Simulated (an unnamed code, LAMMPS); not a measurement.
# How settings change the result for free surface of ionic liquid triethylsulfonium acetate with Li salt at 300 K (95 atoms), part 2 of 4

Aim: see how far forces, energy and gap of free surface of ionic liquid triethylsulfonium acetate with Li salt at 300 K (95 atoms) move when the settings change, and what each change costs. A setting counts as converged where the r.m.s. difference of forces stays under 1 % of the r.m.s. force.

unnamed code; Kohn-Sham DFT, PBE+D4, PAW (set soft_2), plane waves.

The cell: 26 C, 3 S, 57 H, 8 O and 1 Li. The network of contacts between molecules at the start is that of the classical potential that made the cell. Only the Γ point is sampled in the main run, in a cell whose shortest periodic width is 10 Å.

So far. Step 3 (Plane-wave single point): The r.m.s. force component of 0.95 eV/Å sets the scale for the differences below.

## Step 4: Functional LDA (no dispersion)

LDA has no gradient correction and tends to overbind. Besides, the dispersion term is dropped.

This step: Kohn-Sham DFT, LDA, PAW (set soft_2), plane waves (unnamed code).

File input.yaml:

```yaml
crystal:
  lattice:
    - [9.5373, 0.0, 0.0]
    - [0.0, 9.5373, 0.0]
    - [0.0, 0.0, 22.26098]
  atoms:
    [... the 95 atom lines of step 3 ...]
kpoints:
  mp_grid: { grid: [1, 1, 1] }
hamiltonian:
  xc: lda
scf:
  occupations: { method: fixed }
output:
  forces: true
  populations: true
  dos:
    method: { smearing: { sigma: 0.08 } }
    de: 0.1
    projected: { site_lists: { C: [C], H: [H], Li: [Li], O: [O], S: [S] } }
  eigenvalues: true
```

Launch:

```console
$ dft run input.yaml --threads 4 --pin off --max-ram 8192MiB --backend cpu --events-out ev --progress --plain --runs-dir out
```

Numbers of over 12 decimals in the logs are rounded to 6 here.

The program printed:

```text
[...]
Crystal: 95 atoms, lattice volume = 2024.861 Å³
Basis set: ecut = 420 eV, 39611 PW (Γ)
Bands: 210, of which v1, the nominal top of the filled ones, is band 115 counted from 1 (114 counted from 0)
Symmetry: 1 space group operations
[...]
k-points: 1
[...]
SCF iter   1: F=—  HF=-14459.078212 eV  |F-HF|=—  |Δ(HF+E_count)|=         —  Δρ=7.34e-3  dr2=2.78e0  ethr=1.77e-3  ⟨swp⟩=5.0  Hψ=771  notcnv=0  defer=92
[...]
SCF iter  10: F=—  HF=-14457.780636 eV  |F-HF|=—  |Δ(HF+E_count)|=   2.99e-7  Δρ=2.69e-6  dr2=1.16e-7  ethr=4.98e-10  ⟨swp⟩=2.0  Hψ=231  notcnv=0  defer=91
SCF iter  11: F=-14457.780636 eV  HF=-14457.780636 eV  |F-HF|=1.04e-9  |Δ(HF+E_count)|=   4.35e-8  Δρ=1.05e-6  dr2=1.93e-8  ethr=4.35e-11  ⟨swp⟩=23.0  Hψ=1890  notcnv=0
SCF 1 converged in 11 iterations: F = -14457.780636 eV  dr2 = 1.93e-8
[...]
SCF converged after 11 iterations
Free energy (F): -14457.780636 eV
[...]
Internal energy: -14457.780636 eV  (E = F + TS)
E sigma→0 (E₀):  -14457.780636 eV
Fermi energy:    -1.186089 eV
[...]
Σ components = -14457.780636   (vs F -14457.780636, Δ=0.00e0)
--- Forces (eV/Å), atoms counted from 1 ---
  atom   1  C     -1.67819184    -3.71343388    -0.84193088
  atom   2  C     -0.75394024    -0.43879994     0.00427604
  atom   3  S     -0.08212132     2.12873320     0.82907200
  atom   4  C     -0.30103290    -0.25121574    -0.70339962
[...]
atom  95  Li     0.30010858    -0.09294774    -0.73529381
  max |Σ_I F_I| component: 1.55e-3 eV/Å
--- Band table (eV) ---
[...]
--- Löwdin populations: 95 sites ---
  site symbol       q [e]
     0      C      4.4956
     1      C      4.3505
     2      S      5.2465
[...]
94     Li      2.2790
  spilling = 0.013912 (of n_electrons = 230.000000)
```

The job ended after 18 s (4 threads of Arm Neoverse V1, shared host; peak memory 1.5 GiB).

Keys that differ from the reference: hamiltonian.dispersion removed and hamiltonian.xc = "lda".

Forces differ from the reference by 241 meV/Å r.m.s., 25 % of their size; the gap by +0.11 eV.

## Step 5: Cutoff 350 eV

The basis is cut, and this run measures the price in accuracy. It goes from 420 to 350 eV.

This step: Kohn-Sham DFT, PBE+D4, PAW (set soft_2), plane waves (unnamed code).

input.yaml, the sections that differ from step 4:

```yaml
hamiltonian:
  xc: pbe
  dispersion: d4
output:
  forces: true
  populations: true
  dos:
    method: { smearing: { sigma: 0.15 } }
    de: 0.1
    projected: { site_lists: { C: [C], H: [H], Li: [Li], O: [O], S: [S] } }
  eigenvalues: true
basis:
  ecutwfc: "350 eV"
# crystal, kpoints, scf: as in step 4
```

The program printed:

```text
Warning: basis.ecutwfc = 350 eV is below the records' recommended 420 eV, and the density's cutoff is lower with it unless basis.ecutrho_ratio is high enough to keep the records' density cutoff: compare with a run at a higher cutoff
[...]
Crystal: 95 atoms, lattice volume = 2024.861 Å³
Basis set: ecut = 350 eV, 30163 PW (Γ), exchange–correlation on 120×120×288 points (8 copies of the dense FFT grid, shifted against one another)
Bands: 210, of which v1, the nominal top of the filled ones, is band 115 counted from 1 (114 counted from 0)
Symmetry: 1 space group operations
[...]
k-points: 1
[...]
SCF iter   1: F=—  HF=-14886.287833 eV  |F-HF|=—  |Δ(HF+E_count)|=         —  Δρ=5.59e-3  dr2=2.77e0  ethr=1.77e-3  ⟨swp⟩=5.0  Hψ=771  notcnv=0  defer=92
[...]
SCF iter  10: F=—  HF=-14885.019143 eV  |F-HF|=—  |Δ(HF+E_count)|=   5.03e-7  Δρ=3.23e-6  dr2=1.26e-7  ethr=3.58e-10  ⟨swp⟩=2.0  Hψ=231  notcnv=0  defer=92
SCF iter  11: F=-14885.019143 eV  HF=-14885.019143 eV  |F-HF|=2.96e-9  |Δ(HF+E_count)|=   9.86e-8  Δρ=1.45e-6  dr2=3.22e-8  ethr=4.35e-11  ⟨swp⟩=22.0  Hψ=1917  notcnv=0
SCF 1 converged in 11 iterations: F = -14885.019143 eV  dr2 = 3.22e-8
[...]
SCF converged after 11 iterations
Free energy (F): -14885.019143 eV
[...]
Internal energy: -14885.019143 eV  (E = F + TS)
E sigma→0 (E₀):  -14885.019143 eV
Fermi energy:    -0.872957 eV
[...]
Σ components = -14885.019143   (vs F -14885.019143, Δ=0.00e0)
--- Forces (eV/Å), atoms counted from 1 ---
  atom   1  C     -1.14111245    -3.72560648    -1.05993076
  atom   2  C     -1.02886296     0.11480958     0.10880424
  atom   3  S      0.22833325     1.80552915     1.19910018
  atom   4  C     -0.52967946     0.18020331    -1.14963900
[...]
atom  95  Li     0.36679446    -0.12821689    -0.73479351
  max |Σ_I F_I| component: 1.56e-5 eV/Å
--- Band table (eV) ---
[...]
--- Löwdin populations: 95 sites ---
  site symbol       q [e]
     0      C      4.4607
     1      C      4.3284
     2      S      5.2466
[...]
94     Li      2.2617
  spilling = 0.014998 (of n_electrons = 230.000000)
```

The job ended after 14 s (4 threads; peak memory 1.4 GiB; 54 s of CPU time).

The program notes that the cutoff lies under the one recommended for these potentials.

Forces differ from the reference by 26 meV/Å r.m.s., 2.7 % of their size, over a tolerance of 1 %; the energy by +21 meV/atom.

## Step 6: Accuracy high

The program's preset is set to high. The cutoff stays at 420 eV, so this doesn't test the plane-wave basis.

Edit input.yaml of step 5 so:

```diff
@@ -18,3 +18,3 @@
   dos:
-    method: { smearing: { sigma: 0.15 } }
+    method: { smearing: { sigma: 0.08 } }
     de: 0.1
@@ -22,3 +22,2 @@
   eigenvalues: true
-basis:
-  ecutwfc: "350 eV"
+accuracy: high
```

The program printed:

```text
[...]
Crystal: 95 atoms, lattice volume = 2024.861 Å³
Basis set: ecut = 420 eV, 39611 PW (Γ), exchange–correlation on 144×144×360 points (8 copies of the dense FFT grid, shifted against one another)
Bands: 210, of which v1, the nominal top of the filled ones, is band 115 counted from 1 (114 counted from 0)
Symmetry: 1 space group operations
[...]
k-points: 1
[...]
SCF iter   1: F=—  HF=-14888.303290 eV  |F-HF|=—  |Δ(HF+E_count)|=         —  Δρ=5.73e-3  dr2=2.84e0  ethr=1.77e-3  ⟨swp⟩=5.0  Hψ=771  notcnv=0  defer=92
[...]
SCF iter  10: F=—  HF=-14886.999899 eV  |F-HF|=—  |Δ(HF+E_count)|=   5.62e-7  Δρ=3.19e-6  dr2=1.43e-7  ethr=3.54e-10  ⟨swp⟩=2.0  Hψ=231  notcnv=0  defer=91
SCF iter  11: F=-14886.999899 eV  HF=-14886.999899 eV  |F-HF|=6.33e-10  |Δ(HF+E_count)|=   6.62e-8  Δρ=1.34e-6  dr2=2.80e-8  ethr=4.35e-11  ⟨swp⟩=22.0  Hψ=1913  notcnv=0
SCF 1 converged in 11 iterations: F = -14886.999899 eV  dr2 = 2.80e-8
[...]
SCF converged after 11 iterations
Free energy (F): -14886.999899 eV
[...]
Internal energy: -14886.999899 eV  (E = F + TS)
E sigma→0 (E₀):  -14886.999899 eV
Fermi energy:    -0.871365 eV
[...]
Σ components = -14886.999899   (vs F -14886.999899, Δ=0.00e0)
--- Forces (eV/Å), atoms counted from 1 ---
  atom   1  C     -1.12076682    -3.74213982    -1.06713855
  atom   2  C     -1.04316061     0.14695515     0.11321005
  atom   3  S      0.22753116     1.81020409     1.19897662
  atom   4  C     -0.53761777     0.22005246    -1.16724169
[...]
atom  95  Li     0.36449576    -0.12621006    -0.73443845
  max |Σ_I F_I| component: 5.12e-5 eV/Å
--- Band table (eV) ---
[...]
--- Löwdin populations: 95 sites ---
  site symbol       q [e]
     0      C      4.4597
     1      C      4.3278
     2      S      5.2467
[...]
94     Li      2.2624
  spilling = 0.015039 (of n_electrons = 230.000000)
```

The job ended after 21 s (4 threads; peak memory 1.9 GiB).

Forces differ from the reference by 0.001 meV/Å r.m.s., 1.0e-4 % of their size. The change had no effect here: energy, forces and cycles are those of the reference.

## Step 7: Support functions high

The cell is solved in localised support functions.

This step: Kohn-Sham DFT, PBE+D4, PAW (set soft_2), localised support functions (high) (unnamed code).

Edit input.yaml of step 6 so:

```diff
@@ -14,2 +14,5 @@
   occupations: { method: fixed }
+  eigensolver: { kind: { support_functions: { accuracy: high } } }
+  mixing: { beta: 0.2 }
+  max_iter: 150
 output:
@@ -22,2 +25 @@
   eigenvalues: true
-accuracy: high
```

The program printed:

```text
Warning: scf.eigensolver.kind.support_functions: disabling space-group detection — the functions' gradient is summed over unrotated k-points, so no spatial operation reduces the k-mesh or symmetrises the density; time reversal is kept, so that k and −k are solved as one point where they differ and the mesh holds both, and exact exchange and, on two spinor components, a DFT+U term hold to it where the run has them: [...]
Warning: basis.ecutwfc = 631 eV, auto-derived: no grid that the accuracy of the support functions lays serves the files at the lower one that their records recommend; a deck with other species or settings can derive another value
settings of this run that can trade accuracy for cost: scf.eigensolver.kind.support_functions [...]
Engine: dft, aarch64-unknown-linux-gnu
Pseudopotentials: kind: paw
Pseudopotential: C, paw, valence charge 4, recommended cutoff 420 eV (normal), C.paw
Pseudopotential: S, paw, valence charge 6, recommended cutoff 420 eV (normal), S.paw
Pseudopotential: H, paw, valence charge 1, recommended cutoff 420 eV (normal), H.paw
Pseudopotential: O, paw, valence charge 6, recommended cutoff 420 eV (normal), O.paw
Pseudopotential: Li, paw, valence charge 3, recommended cutoff 420 eV (normal), Li.paw
[... 5 lines on functional and potentials left out ...]
Error: memory limit exceeded: the `scf loop` phase needs 13.09 GiB against the run's memory maximum of 8.00 GiB; largest carriers: support functions 8.50 GiB, kept support functions 1.52 GiB, density mixer 1.04 GiB, ion tables 0.70 GiB, unmodelled-tail allowance 0.36 GiB; [...]
with nothing else changed it takes a maximum of at least 13.10 GiB, with nothing to spare, and 14.41 GiB leaves up to a tenth: --max-ram 14.41GiB where that set the maximum, else more of the term that did, and with no share typed, where 14.41 GiB is over 0.88 of the host's memory or its container's limit, [...]
```

Run time: 8.6 s. Hardware: 4 threads; peak memory 0.87 GiB.

The run ended with an error.

The program's message: “Error: memory limit exceeded: the `scf loop` phase needs 13.09 GiB against the run's memory maximum of 8.00 GiB; largest carriers: support functions 8.50 GiB, kept support functions 1.52 GiB, density …”

The refusal is over memory: the job needs 13.09 GiB where 8.00 GiB were allowed.

## Step 8: Support functions high

After the refusal for memory the run is tried again with basis.xc_grid typed, in the hope of saving memory. Against the reference, the basis becomes support functions and the exchange-correlation grid changes.

Edit input.yaml of step 7 so:

```diff
@@ -25 +25,3 @@
   eigenvalues: true
+basis:
+  xc_grid: 1
```

The program printed:

```text
Warning: scf.eigensolver.kind.support_functions: disabling space-group detection — the functions' gradient is summed over unrotated k-points, so no spatial operation reduces the k-mesh or symmetrises the density; time reversal is kept, so that k and −k are solved as one point where they differ and the mesh holds both, and exact exchange and, on two spinor components, a DFT+U term hold to it where the run has them: [...]
Warning: basis.ecutwfc = 631 eV, auto-derived: no grid that the accuracy of the support functions lays serves the files at the lower one that their records recommend; a deck with other species or settings can derive another value
Warning: support functions under the default level of basis.xc_grid: at basis.xc_grid: 1 exchange and correlation are summed on fewer points, where forces can miss the bounds of the functions' level; take no difference of energies between a run at 1 and one at another level, and run at basis.xc_grid: [...]
settings of this run that can trade accuracy for cost: scf.eigensolver.kind.support_functions [...]
Engine: dft, aarch64-unknown-linux-gnu
Pseudopotentials: kind: paw
Pseudopotential: C, paw, valence charge 4, recommended cutoff 420 eV (normal), C.paw
Pseudopotential: S, paw, valence charge 6, recommended cutoff 420 eV (normal), S.paw
Pseudopotential: H, paw, valence charge 1, recommended cutoff 420 eV (normal), H.paw
Pseudopotential: O, paw, valence charge 6, recommended cutoff 420 eV (normal), O.paw
Pseudopotential: Li, paw, valence charge 3, recommended cutoff 420 eV (normal), Li.paw
[... 5 lines on functional and potentials left out ...]
Error: memory limit exceeded: the `scf loop` phase needs 13.02 GiB against the run's memory maximum of 8.00 GiB; largest carriers: support functions 8.50 GiB, kept support functions 1.52 GiB, density mixer 1.04 GiB, iteration grids 0.64 GiB, ion tables 0.39 GiB; wavefunction blocks cannot be spilled: a run on support functions holds no wavefunction block
with nothing else changed it takes a maximum of at least 13.03 GiB, with nothing to spare, and 14.33 GiB leaves up to a tenth: --max-ram 14.33GiB where that set the maximum, else more of the term that did, and with no share typed, where 14.33 GiB is over 0.88 of the host's memory or its container's limit, [...]
```

The job ended after 8.7 s (4 threads; peak memory 0.86 GiB).

The run ended with an error.

The program's message: “Error: memory limit exceeded: the `scf loop` phase needs 13.02 GiB against the run's memory maximum of 8.00 GiB; largest carriers: support functions 8.50 GiB, kept support functions 1.52 GiB, density …”

The refusal is over memory: the job needs 13.02 GiB where 8.00 GiB were allowed.

## Step 9: Functional r2SCAN+D4 (500 eV)

The meta-GGA r2SCAN uses the kinetic energy density as well as the density and its gradient. Besides, the parameters of the dispersion term change with the functional and the cutoff goes from 420 to 500 eV.

This step: Kohn-Sham DFT, r2SCAN+D4, PAW (set soft_2), plane waves (unnamed code).

input.yaml, the sections that differ from step 8:

```yaml
hamiltonian:
  xc: r2scan
  dispersion: d4
scf:
  occupations: { method: fixed }
output:
  forces: true
  populations: true
  dos:
    method: { smearing: { sigma: 0.1 } }
    de: 0.1
    projected: { site_lists: { C: [C], H: [H], Li: [Li], O: [O], S: [S] } }
  eigenvalues: true
# crystal, kpoints: as in step 8
# basis: removed
```

The program printed:

```text
[...]
Crystal: 95 atoms, lattice volume = 2024.861 Å³
Basis set: ecut = 500 eV, 51485 PW (Γ), exchange–correlation on 288×288×720 points (64 copies of the dense FFT grid, shifted against one another)
Bands: 210, of which v1, the nominal top of the filled ones, is band 115 counted from 1 (114 counted from 0)
Symmetry: 1 space group operations
[...]
k-points: 1
[...]
SCF iter   1: F=—  HF=-14930.391651 eV  |F-HF|=—  |Δ(HF+E_count)|=         —  Δρ=7.64e-3  dr2=3.36e0  dr2_τ=6.99e0  ethr=1.77e-3  ⟨swp⟩=6.0  Hψ=852  notcnv=0  defer=91
[...]
SCF iter   9: F=—  HF=-14927.728732 eV  |F-HF|=—  |Δ(HF+E_count)|=   7.41e-6  Δρ=6.90e-6  dr2=8.54e-7  dr2_τ=1.15e-7  ethr=8.52e-10  ⟨swp⟩=3.0  Hψ=239  notcnv=0  defer=91
SCF iter  10: F=-14927.728732 eV  HF=-14927.728732 eV  |F-HF|=7.91e-8  |Δ(HF+E_count)|=   4.12e-7  Δρ=1.86e-6  dr2=5.90e-8  dr2_τ=7.43e-9  ethr=4.35e-11  ⟨swp⟩=22.0  Hψ=2052  notcnv=0
SCF 1 converged in 10 iterations: F = -14927.728732 eV  dr2 = 5.90e-8
[...]
SCF converged after 10 iterations
Free energy (F): -14927.728732 eV
[...]
Internal energy: -14927.728732 eV  (E = F + TS)
E sigma→0 (E₀):  -14927.728732 eV
Fermi energy:    -1.143495 eV
[...]
Σ components = -14927.728732   (vs F -14927.728732, Δ=0.00e0)
--- Forces (eV/Å), atoms counted from 1 ---
  atom   1  C     -1.07125884    -3.82029080    -1.13275786
  atom   2  C     -1.03750164     0.33092057     0.22379433
  atom   3  S      0.14788121     1.98111938     1.13178507
  atom   4  C     -0.67398246     0.33600937    -1.26234287
[...]
atom  95  Li     0.32739805    -0.09977367    -0.73811276
  max |Σ_I F_I| component: 2.03e-4 eV/Å
--- Band table (eV) ---
[...]
--- Löwdin populations: 95 sites ---
  site symbol       q [e]
     0      C      4.4520
     1      C      4.3189
     2      S      5.2495
[...]
94     Li      2.2523
  spilling = 0.015329 (of n_electrons = 230.000000)
```

The job ended after 68 s (4 threads; peak memory 5 GiB; 4.3 min of CPU time).

Forces differ from the reference by 164 meV/Å r.m.s., 17 % of their size; the gap by +0.43 eV.

## Step 10: Cutoff 300 eV

The basis is cut, and this run measures the price in accuracy. It goes from 420 to 300 eV.

This step: Kohn-Sham DFT, PBE+D4, PAW (set soft_2), plane waves (unnamed code).

input.yaml, the sections that differ from step 9:

```yaml
hamiltonian:
  xc: pbe
  dispersion: d4
output:
  forces: true
  populations: true
  dos:
    method: { smearing: { sigma: 0.15 } }
    de: 0.1
    projected: { site_lists: { C: [C], H: [H], Li: [Li], O: [O], S: [S] } }
  eigenvalues: true
basis:
  ecutwfc: "300 eV"
# crystal, kpoints, scf: as in step 9
```

The program printed:

```text
[...]
Crystal: 95 atoms, lattice volume = 2024.861 Å³
Basis set: ecut = 300 eV, 23903 PW (Γ), exchange–correlation on 108×108×256 points (8 copies of the dense FFT grid, shifted against one another)
Bands: 210, of which v1, the nominal top of the filled ones, is band 115 counted from 1 (114 counted from 0)
Symmetry: 1 space group operations
[...]
k-points: 1
[...]
SCF iter   1: F=—  HF=-14879.010126 eV  |F-HF|=—  |Δ(HF+E_count)|=         —  Δρ=7.21e-3  dr2=2.65e0  ethr=1.77e-3  ⟨swp⟩=5.0  Hψ=771  notcnv=0  defer=92
[...]
SCF iter  10: F=-14877.868432 eV  HF=-14877.868432 eV  |F-HF|=7.71e-8  |Δ(HF+E_count)|=   3.74e-7  Δρ=2.62e-6  dr2=8.51e-8  ethr=4.35e-11  ⟨swp⟩=21.0  Hψ=2018  notcnv=0
SCF 1 converged in 10 iterations: F = -14877.868432 eV  dr2 = 8.51e-8
[...]
SCF converged after 10 iterations
Free energy (F): -14877.868432 eV
[...]
Internal energy: -14877.868432 eV  (E = F + TS)
E sigma→0 (E₀):  -14877.868432 eV
Fermi energy:    -0.874674 eV
[...]
--- Forces (eV/Å), atoms counted from 1 ---
  atom   1  C     -1.06931880    -3.69357354    -1.07903399
  atom   2  C     -1.10797549     0.06034763     0.14050742
  atom   3  S      0.22291200     1.81067993     1.19603987
  atom   4  C     -0.51373216     0.23888481    -1.06844163
  atom   5  C      0.97717052    -0.68849109    -0.34713499
  atom   6  C      1.13092376    -1.45367164     1.51830691
  atom   7  C      0.33735595    -1.33434309     0.57455472
  atom   8  H      1.62080037     2.51003763    -0.51829290
  atom   9  H      0.45443692     0.03759566     0.18742063
  atom  10  H      0.99070275     0.33057262    -0.47779457
  atom  11  H      0.01842481    -0.22995602     0.05744333
  atom  12  H     -0.88699461     0.54717193     1.72588655
  atom  13  H     -0.86582273     1.11204554    -0.08595849
  atom  14  H     -0.25346690    -0.20217770     0.06593130
[...]
atom  94  H     -0.25213896     0.10033858    -0.29680781
  atom  95  Li     0.37761972    -0.13160615    -0.72934269
  max |Σ_I F_I| component: 1.13e-4 eV/Å
--- Band table (eV) ---
[...]
--- Löwdin populations: 95 sites ---
  site symbol       q [e]
     0      C      4.4619
     1      C      4.3291
     2      S      5.2467
[...]
94     Li      2.2601
  spilling = 0.014920 (of n_electrons = 230.000000)
```

Run time: 12 s. Hardware: 4 threads; peak memory 1.2 GiB.

Forces differ from the reference by 78 meV/Å r.m.s., 8.2 % of their size, far over a tolerance of 1 %; the energy by +96 meV/atom and the gap by +0.012 eV. The setting is coarser than the default on purpose.

[end of part 2 of 4]

[Logs are printed without paths, hosts, clocks, repeated set-up lines and the standing remarks that a program may print on its own settings, such as how far it seeks lower states.]

[Hosts, paths, dates, database ids (printed as entryN), source tags and the programs' standing remarks are cut or masked in the printed files.]
